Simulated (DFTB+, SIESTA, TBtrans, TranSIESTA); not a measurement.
# Green-function transport: CO in line between two Ag chains (relaxed at zero bias, lead layers held), part 3 of 6

Aim: how much does the transmission of CO in line between two Ag chains (relaxed at zero bias, lead layers held) hang on the level of theory? The current runs along the third cell vector; the first and last atoms are layers of the leads.

SIESTA 5.4.2, TranSIESTA 5.4.2, TBtrans 5.4.2, DFTB+ 25.1 with libNEGF and DFTB+ 25.1; PBE, numerical atomic orbitals (DZP), PseudoDojo norm-conserving files converted to PSML; other levels are named step by step (the session's first sound run).

So far, transmission at the Fermi level: step 5 (transmission at zero bias, case PBE, DZP) 0.0190. Also open channels of the lead: step 5 1.000.

### Step 6. Self-consistent junction under bias

This step: PBE, numerical atomic orbitals (DZP), PseudoDojo norm-conserving files converted to PSML; open system by non-equilibrium Green functions (TranSIESTA 5.4.2).

The lower lead's level is set to +0.25 eV and the upper one's to -0.25 eV. The run starts from the density of the voltage before, since a large jump in bias often fails to converge.

File DEV.fdf:

```
SystemLabel DEV
NumberOfAtoms 12
NumberOfSpecies 3
%block ChemicalSpeciesLabel
  1 47 Ag
  2 6 C
  3 8 O
%endblock ChemicalSpeciesLabel
LatticeConstant 1.0 Ang
%block LatticeVectors
  9.000000 0.000000 0.000000
  0.000000 9.000000 0.000000
  0.000000 0.000000 28.818300
%endblock LatticeVectors
AtomicCoordinatesFormat Ang
%block AtomicCoordinatesAndAtomicSpecies
  4.500000 4.500000 1.330000 1
  4.500000 4.500000 3.990000 1
  4.500000 4.500000 6.650000 1
  4.500000 4.500000 9.198511 1
  4.500000 4.500000 11.694318 1
  4.500000 4.500000 13.684127 2
  4.500000 4.500000 14.846289 3
  4.500000 4.500000 17.143067 1
  4.500000 4.500000 19.626366 1
  4.500000 4.500000 22.168300 1
  4.500000 4.500000 24.828300 1
  4.500000 4.500000 27.488300 1
%endblock AtomicCoordinatesAndAtomicSpecies
XC.Functional GGA
XC.Authors PBE
PAO.BasisSize DZP
PAO.EnergyShift 0.01 Ry
PAO.SplitNorm 0.15
Mesh.Cutoff 300 Ry
ElectronicTemperature 300 K
Spin non-polarized
MaxSCFIterations 120
SCF.MustConverge true
SCF.DM.Tolerance 0.002
SCF.H.Tolerance 0.03 eV
TS.SCF.DM.Tolerance 0.0001
TS.SCF.H.Tolerance 3.675e-04 Ry
SCF.Mixer.Method Pulay
SCF.Mixer.Weight 0.1
SCF.Mixer.History 4
WriteMullikenPop 1
%block kgrid.MonkhorstPack
  1 0 0 0.0
  0 1 0 0.0
  0 0 6 0.0
%endblock kgrid.MonkhorstPack
%block TS.Elecs
  Left
  Right
%endblock TS.Elecs
%block TS.Elec.Left
  HS ELEC.TSHS
  DM-init bulk
  chemical-potential Left
  semi-inf-direction -A3
  electrode-position 1
  bulk true
  Eta 0.0001 eV
  Out-of-core true
  tbt.Out-of-core false
%endblock TS.Elec.Left
%block TS.Elec.Right
  HS ELEC.TSHS
  DM-init bulk
  chemical-potential Right
  semi-inf-direction +A3
  electrode-position end -1
  bulk true
  Eta 0.0001 eV
  Out-of-core true
  tbt.Out-of-core false
%endblock TS.Elec.Right
%block TS.ChemPots
  Left
  Right
%endblock TS.ChemPots
%block TS.ChemPot.Left
  mu V/2
  contour.eq
    begin
      C-Left
      T-Left
    end
%endblock TS.ChemPot.Left
%block TS.Contour.C-Left
  part circle
  from -110.0 eV + V/2 to -10 kT + V/2
  points 40
  method g-legendre
%endblock TS.Contour.C-Left
%block TS.Contour.T-Left
  part tail
  from prev to inf
  points 10
  method g-fermi
%endblock TS.Contour.T-Left
%block TS.ChemPot.Right
  mu -V/2
  contour.eq
    begin
      C-Right
      T-Right
    end
%endblock TS.ChemPot.Right
%block TS.Contour.C-Right
  part circle
  from -110.0 eV - V/2 to -10 kT - V/2
  points 40
  method g-legendre
%endblock TS.Contour.C-Right
%block TS.Contour.T-Right
  part tail
  from prev to inf
  points 10
  method g-fermi
%endblock TS.Contour.T-Right
TS.Elecs.Neglect.Principal true
TS.Contours.Eq.Pole 2.5 eV
%block TS.Contours.nEq
  neq
%endblock TS.Contours.nEq
%block TS.Contour.nEq.neq
  part line
  from -|V|/2 - 5 kT to |V|/2 + 5 kT
  delta 0.02 eV
  method mid-rule
%endblock TS.Contour.nEq.neq
SaveElectrostaticPotential true
DM.UseSaveDM true
SolutionMethod transiesta
TS.Voltage 0.5 eV
TS.SCF.dQ.Converge false
TS.Contours.nEq.Eta 0.005 eV
```

On the command line:

```console
> OMP_NUM_THREADS=1 mpirun -n 2 siesta DEV.fdf > dzp.scf0.5.out
```

The log of the run:

```text
[set-up: chosen lines alone; mixer, timer, moment and ruler lines and repeats of a warning are left out throughout]
                           *  WELCOME TO SIESTA  *
reinit: Reading from file DEV.fdf
reinit: System Label: DEV
Semicore shell(s) with  8 electrons included in the valence for Ag
# WARNING: This information might be incomplete!
siesta: System type = chain
initatomlists: Number of atoms, orbitals, and projectors:     12   216   201
redata: Spin configuration                          = none
redata: Mesh Cutoff                                 =   300.0000 Ry
redata: Max. number of SCF Iter                     =      120
Total number of electrons:   200.000000
siesta: k-grid: Number of k-points = 4
ts: Voltage                                         =    0.5000 Volts
ts: Electronic temperature                          =  300.000000 K
ts: Solution method                                 =    BTD
ts:           >> Electrodes <<
ts: >> Left
ts:   Semi-infinite direction for electrode         = negative wrt. E3
ts:   Chemical shift                                =    0.250000 eV
ts:   Electronic temperature                        =  300.000000 K
ts:   Bulk H, S in electrode region                 =    T
ts: >> Right
ts:   Semi-infinite direction for electrode         = positive wrt. E3
ts:   Chemical shift                                =   -0.250000 eV
ts:   Electronic temperature                        =  300.000000 K
ts:   Bulk H, S in electrode region                 =    T
ts:            >> Residual contour <<
ts:    Number of poles                              =   16
ts:    Number of poles                              =   16
ts:          >> Equilibrium contour <<
ts:         >> non-Equilibrium contour <<
 Left principal cell is perfect!
 Right principal cell is perfect!
Attempting to read DM, EDM from TSDE file... Succeeded...
                     *  WELCOME TO TRANSIESTA  *
InitMesh: MESH = 96 x 96 x 320 = 2949120
InitMesh: Mesh cutoff (required, used) =   300.000   314.456 Ry
[...]
transiesta: Charge distribution, target =    200.00000
Total charge                  [Q]  :    199.97217
Device                        [D]  :     85.74667
Left                          [E1] :    56.64804
Left                 / device [C1] :     0.28647
Right                         [E2] :    56.64804
Right                / device [C2] :     0.29099
Other                         [O]  :      0.35196
Excess charge                [dQ]  : -2.78328E-02
ts-q:         D        E1        C1        E2        C2         dQ
ts-q:    87.341    56.648     0.300    56.648     0.283  0.157E+01
[...]
iscf     Eharris(eV)        E_KS(eV)     FreeEng(eV)     dDmax    Ef(eV) dHmax(eV)
ts-scf:    1   -51122.176376   -51148.021127   -51148.021127  0.518231 -4.267397 23.896491
ts-q:    83.878    56.648     0.339    56.648     0.335 -0.180E+01
ts-scf:    2   -51091.562471   -51140.250489   -51140.250489  0.597051 -4.267397 12.877333
ts-q:    85.372    56.648     0.298    56.648     0.302 -0.380E+00
ts-scf:    3   -51163.440882   -51152.410562   -51152.410562  0.434738 -4.267397  5.927697
ts-q:    85.475    56.648     0.291    56.648     0.295 -0.290E+00
ts-scf:    4   -51153.889561   -51153.120028   -51153.120028  0.056067 -4.267397  4.586575
ts-q:    85.557    56.648     0.288    56.648     0.290 -0.217E+00
ts-scf:    5   -51154.295799   -51153.689661   -51153.689661  0.051530 -4.267397  3.308861
ts-q:    85.771    56.648     0.286    56.648     0.285 -0.901E-02
ts-scf:    6   -51156.176277   -51155.009764   -51155.009764  0.120356 -4.267397  0.574106
ts-q:    85.676    56.648     0.287    56.648     0.289 -0.100E+00
ts-scf:    7   -51154.054953   -51154.585523   -51154.585523  0.048043 -4.267397  1.316247
ts-q:    85.787    56.648     0.289    56.648     0.290  0.144E-01
ts-scf:    8   -51155.789415   -51155.200789   -51155.200789  0.037111 -4.267397  0.580392
ts-q:    85.697    56.648     0.288    56.648     0.290 -0.769E-01
ts-scf:    9   -51154.219860   -51154.748430   -51154.748430  0.022618 -4.267397  0.860615
ts-q:    85.735    56.648     0.288    56.648     0.290 -0.383E-01
ts-scf:   10   -51155.181974   -51154.961149   -51154.961149  0.015996 -4.267397  0.201378
ts-q:    85.757    56.648     0.288    56.648     0.290 -0.163E-01
ts-scf:   11   -51155.134795   -51155.045693   -51155.045693  0.005618 -4.267397  0.144502
ts-q:    85.723    56.648     0.288    56.648     0.290 -0.511E-01
ts-scf:   12   -51154.644170   -51154.854288   -51154.854288  0.008021 -4.267397  0.392115
ts-q:    85.745    56.648     0.288    56.648     0.290 -0.298E-01
ts-scf:   13   -51155.022781   -51154.935926   -51154.935926  0.005102 -4.267397  0.053058
ts-q:    85.746    56.648     0.288    56.648     0.290 -0.288E-01
ts-scf:   14   -51154.937170   -51154.936378   -51154.936378  0.000315 -4.267397  0.037363
ts-q:    85.749    56.648     0.288    56.648     0.290 -0.258E-01
ts-scf:   15   -51154.950581   -51154.943021   -51154.943021  0.000808 -4.267397  0.006465
ts-q:    85.749    56.648     0.288    56.648     0.290 -0.260E-01
ts-scf:   16   -51154.943221   -51154.943151   -51154.943151  0.000072 -4.267397  0.003192
SCF Convergence by DM+H criterion
max |DM_out - DM_in|         :     0.0000721440
max |H_out - H_in|      (eV) :     0.0031915132
     Q(TS) - Q(dev)          :    -0.0260403836
SCF cycle converged after 16 iterations
[...]
siesta: E_KS(eV) =           -42760.6844
[...]
Max    1.835208    constrained
[...]
Max    1.835208    constrained
[...]
transiesta: Charge distribution, target =    200.00000
Total charge                  [Q]  :    199.97396
Device                        [D]  :     85.74854
Left                          [E1] :    56.64804
Left                 / device [C1] :     0.28763
Right                         [E2] :    56.64804
Right                / device [C2] :     0.28975
Other                         [O]  :      0.35196
Excess charge                [dQ]  : -2.60404E-02
[...]
siesta: Final energy (eV):
siesta:  Band Struct. =   -6280.536449
siesta:       Kinetic =   14918.746375
siesta:       Hartree =   32390.142767
siesta:         Edftu =       0.000000
siesta:       Eso     =       0.000000
siesta:    Ext. field =       0.000000
siesta:         Exch. =   -6126.089171
siesta:         Corr. =    -346.810889
siesta:     Bulk bias =       0.000000
siesta:   Exch.-corr. =   -6472.900060
siesta:  Ion-electron =  -80517.543360
siesta:       Ion-ion =   -3079.130090
siesta:       Ekinion =       0.000000
siesta: D3 dispersion =       0.000000
siesta:         Total =  -42760.684368
ts:         E-dN  =       1.795968
ts:     Band Stru =   -2650.563037
ts:       Kinetic =    6198.882192
ts:      Ion-elec =  -80191.937960
ts:         Total =  -51154.943151
siesta:         Fermi =      -4.267397
siesta: Atomic forces (eV/Ang):
siesta:      1    0.000000    0.000000   -0.110230
siesta:      2   -0.000000    0.000000    0.345290
siesta:      3   -0.000000   -0.000000    0.815507
siesta:      4   -0.000000   -0.000000   -1.835208
siesta:      5   -0.000000    0.000000   -0.015288
siesta:      6   -0.000000    0.000000   -0.107283
siesta:      7    0.000000    0.000000    0.067417
siesta:      8   -0.000000   -0.000000   -0.037273
siesta:      9    0.000000    0.000000    1.801153
siesta:     10    0.000000    0.000000   -0.612875
siesta:     11   -0.000000   -0.000000   -0.298453
siesta:     12   -0.000000   -0.000000   -0.105506
siesta: ----------------------------------------
siesta:    Tot    0.000000    0.000000   -0.092750
[...]
WARNING: BASIS_ENTHALPY and BASIS_HARRIS_ENTHALPY files are deprecated. They will be removed in future releases.
[...]
Mulliken Atomic Populations:
Atom #   charge [q] valence [e]  Species
     1     0.000000   19.000000  Ag
     2    -0.002554   19.002554  Ag
     3     0.034716   18.965284  Ag
     4    -0.100880   19.100880  Ag
     5    -0.018291   19.018291  Ag
     6    -0.146674    4.146674  C
     7     0.297424    5.702576  O
     8     0.032656   18.967344  Ag
     9    -0.101461   19.101461  Ag
    10     0.033523   18.966477  Ag
    11    -0.002418   19.002418  Ag
    12    -0.000000   19.000000  Ag
--------------------
 Total     0.026040
[...]
dhscf: Vacuum level (max, mean) =    0.302945   -0.226540 eV
[...]
Job completed
Job completed
```

The job ended after 40 s (2 MPI ranks of Intel Xeon Platinum 8259CL at 2.50GHz (Skylake/Cascade Lake), shared host; peak memory 0.77 GiB).

This step gave:

```yaml
excess_charge_of_the_open_region: -0.026 e
```

Electrostatic, mean over the points within 1.5 Å of the atoms' projections. The potential energy less that at 0 V, bias 0.5 V by z:

| z (Å) | potential energy less that at 0 V, bias 0.5 V (eV) |
| --- | --- |
| 0 | 0.250 |
| 1 | 0.244 |
| 2 | 0.239 |
| 3 | 0.234 |
| 4 | 0.230 |
| 5 | 0.228 |
| 6 | 0.230 |
| 7 | 0.235 |
| 8 | 0.218 |
| 9 | 0.202 |
| 10 | 0.223 |
| 11 | 0.220 |
| 12 | 0.181 |
| 13 | 0.173 |
| 14 | 0.121 |
| 15 | 0.0668 |
| 16 | -0.0952 |
| 17 | -0.188 |
| 18 | -0.229 |
| 19 | -0.209 |
| 20 | -0.185 |
| 21 | -0.213 |
| 22 | -0.233 |
| 23 | -0.228 |
| 24 | -0.227 |
| 25 | -0.231 |
| 26 | -0.236 |
| 27 | -0.241 |
| 28 | -0.247 |

The open region is not held to a fixed charge; it ends 0.026 electron under neutrality, which is small.

### Step 7. Transmission and current under bias, case PBE, DZP, bias 0.5 V

This step: PBE, numerical atomic orbitals (DZP), PseudoDojo norm-conserving files converted to PSML; open system by non-equilibrium Green functions (TBtrans 5.4.2).

The transmission is formed anew from the Hamiltonian under bias, and the current is its integral weighted by the difference of the leads' Fermi functions.

File TBT.fdf:

```
TS.Voltage 0.5 eV
%block TBT.k
  1 0 0 0.0
  0 1 0 0.0
  0 0 1 0.0
%endblock TBT.k
%block TBT.Contour.line
  from -2.0125 eV to 2.0125 eV
  delta 0.025 eV
  method mid-rule
%endblock TBT.Contour.line
TBT.T.Bulk true
TBT.DOS.Gf true
TBT.T.Eig 3
TBT.Elecs.Eta 0.0001 eV
TBT.DOS.A true
TBT.Current.Orb true
%include DEV.fdf
```

On the command line:

```console
> OMP_NUM_THREADS=1 mpirun -n 2 tbtrans TBT.fdf > dzp.tbt0.5.out
```

The log of the run:

```text
[set-up: chosen lines alone; mixer, timer, moment and ruler lines and repeats of a warning are left out throughout]
                           *  WELCOME TO TBtrans  *
reinit: Reading from file TBT.fdf
reinit: System Label: DEV
tbt: Number of transport k-points = 1
tbt: Electronic temperature (reference)             =  300.0000 K
tbt: Voltage                                        =    0.5000 Volts
tbt:           >> Electrodes <<
tbt: >> Left
tbt:   Chemical shift                               =    0.250000 eV
tbt:   Electronic temperature                       =  300.000000 K
tbt:   Electrode self-energy imaginary Eta          =  0.1000E-03 eV
tbt: >> Right
tbt:   Chemical shift                               =   -0.250000 eV
tbt:   Electronic temperature                       =  300.000000 K
tbt:   Electrode self-energy imaginary Eta          =  0.1000E-03 eV
ts:              >> TBtrans contour <<
 Left principal cell is perfect!
 Right principal cell is perfect!
Region (6): [A]-device
  [ 4 -- 9 ]
  [ 1 -- 3 ]
  [ 4 -- 5 ]
  [ 10 -- 12 ]
  [ 8 -- 9 ]
Region (4): [TRI] device region
tbt: [memory] sum of electrode and sparse: 769.258 kB
tbt: Estimated file size of DEV.TBT.nc: 4.286 MB
[...]
Currents (ensure entire Fermi function window):
Left -> Right, V [V] / I [A]: 0.500000     V / 0.374452E-06 A
Left -> Right, V [V] / P [W]: 0.500000     V / -.964952E-07 W
```

The job ended after 2.7 s (2 MPI ranks; peak memory 0.19 GiB).

Numbers from this step:

- transmission at the Fermi level: 0.01899
- current: 7.49e-7 A, both spins

One spin; bias 0.5 V; set to 0 where a lead has no channel. Table of transmission by energy, zero at the mean Fermi level:

| energy (eV) | transmission |
| --- | --- |
| -2.000 | 0.0188 |
| -1.800 | 1.8e-4 |
| -1.600 | 0 |
| -1.400 | 0 |
| -1.200 | 0 |
| -1.000 | 0 |
| -0.850 | 0.213 |
| -0.800 | 0.0856 |
| -0.600 | 0.0353 |
| -0.400 | 0.0250 |
| -0.200 | 0.0208 |
| 0.000 | 0.0190 |
| 0.200 | 0.0183 |
| 0.400 | 0.0183 |
| 0.600 | 0.0188 |
| 0.800 | 0.0197 |
| 1.000 | 0.0208 |
| 1.200 | 0.0220 |
| 1.400 | 0.0233 |
| 1.600 | 0.0246 |
| 1.800 | 0.0258 |
| 2.000 | 0.0267 |

The current is 0.749 μA for both spins, so I/V is 0.0193 G0. TBtrans prints one spin, half of that. By hand: Landauer's sum over the window from -0.25 to 0.25 eV: T at five even points is 0.0216, 0.0200, 0.0190, 0.0185, 0.0183, Simpson's rule gives a mean of 0.0193, and I ≈ 77.48 µS × 0.0193 × 0.5 V = 0.748 μA, with sharp Fermi edges.

### Step 8. The open system under bias

This step: PBE, numerical atomic orbitals (DZP), PseudoDojo norm-conserving files converted to PSML; open system by non-equilibrium Green functions (TranSIESTA 5.4.2).

The bias moves on to 1 V from the last converged density.

DEV.fdf, as its differences from that of step 6:

```diff
@@ -136,3 +136,3 @@
 SolutionMethod transiesta
-TS.Voltage 0.5 eV
+TS.Voltage 1.0 eV
 TS.SCF.dQ.Converge false
```

On the command line:

```console
> OMP_NUM_THREADS=1 mpirun -n 2 siesta DEV.fdf > dzp.scf1.out
```

The log of the run:

```text
[set-up: chosen lines alone; mixer, timer, moment and ruler lines and repeats of a warning are left out throughout]
                           *  WELCOME TO SIESTA  *
reinit: Reading from file DEV.fdf
reinit: System Label: DEV
Semicore shell(s) with  8 electrons included in the valence for Ag
# WARNING: This information might be incomplete!
siesta: System type = chain
initatomlists: Number of atoms, orbitals, and projectors:     12   216   201
redata: Spin configuration                          = none
redata: Mesh Cutoff                                 =   300.0000 Ry
redata: Max. number of SCF Iter                     =      120
Total number of electrons:   200.000000
siesta: k-grid: Number of k-points = 4
ts: Voltage                                         =    1.0000 Volts
ts: Electronic temperature                          =  300.000000 K
ts: Solution method                                 =    BTD
ts:           >> Electrodes <<
ts: >> Left
ts:   Semi-infinite direction for electrode         = negative wrt. E3
ts:   Chemical shift                                =    0.500000 eV
ts:   Electronic temperature                        =  300.000000 K
ts:   Bulk H, S in electrode region                 =    T
ts: >> Right
ts:   Semi-infinite direction for electrode         = positive wrt. E3
ts:   Chemical shift                                =   -0.500000 eV
ts:   Electronic temperature                        =  300.000000 K
ts:   Bulk H, S in electrode region                 =    T
ts:            >> Residual contour <<
ts:    Number of poles                              =   16
ts:    Number of poles                              =   16
ts:          >> Equilibrium contour <<
ts:         >> non-Equilibrium contour <<
 Left principal cell is perfect!
 Right principal cell is perfect!
Attempting to read DM, EDM from TSDE file... Succeeded...
                     *  WELCOME TO TRANSIESTA  *
InitMesh: MESH = 96 x 96 x 320 = 2949120
InitMesh: Mesh cutoff (required, used) =   300.000   314.456 Ry
[...]
transiesta: Charge distribution, target =    200.00000
Total charge                  [Q]  :    199.97417
Device                        [D]  :     85.74876
Left                          [E1] :    56.64804
Left                 / device [C1] :     0.28763
Right                         [E2] :    56.64804
Right                / device [C2] :     0.28973
Other                         [O]  :      0.35196
Excess charge                [dQ]  : -2.58331E-02
ts-q:         D        E1        C1        E2        C2         dQ
ts-q:    89.555    56.648     0.302    56.648     0.286  0.379E+01
[...]
iscf     Eharris(eV)        E_KS(eV)     FreeEng(eV)     dDmax    Ef(eV) dHmax(eV)
ts-scf:    1   -50932.437518   -51097.543493   -51097.543493  1.238267 -4.267397 56.695273
ts-q:    81.027    56.648     0.101    56.648     0.168 -0.506E+01
ts-scf:    2   -50845.861576   -51092.687738   -51092.687738  1.322149 -4.267397 30.300392
[... further lines left out ...]
ts-scf:  118   -50924.033877   -51096.542068   -51096.542068  1.260245 -4.267397 57.453883
ts-q:    85.649    56.648     0.288    56.648     0.290 -0.125E+00
ts-scf:  119   -51134.876541   -51154.430080   -51154.430080  1.260212 -4.267397  1.590581
ts-q:    85.649    56.648     0.288    56.648     0.290 -0.125E+00
ts-scf:  120   -51154.433637   -51154.431755   -51154.431755  0.000165 -4.267397  1.584269
SCF_NOT_CONV: SCF did not converge in maximum number of steps (required).
[...]
Stopping Program from Node:    1
```

Wall time 3.6 min (2 MPI ranks); peak memory 0.77 GiB.

No converged result was reached; the numbers in the log don't describe the system.

Under bias the cycle did not settle; smaller steps in voltage or gentler mixing are the usual cure. The sweep ends here.

(Continued in part 4 of 6.)

[Logs are printed without paths, hosts, clocks, repeated set-up lines and the standing remarks that a program may print on its own settings, such as how far it seeks lower states.]

[Hosts, paths, dates, database ids (printed as entryN), source tags and the programs' standing remarks are cut or masked in the printed files.]

[The hand estimate by Mott's formula is printed only where it lies within 25 % of the full integral.]
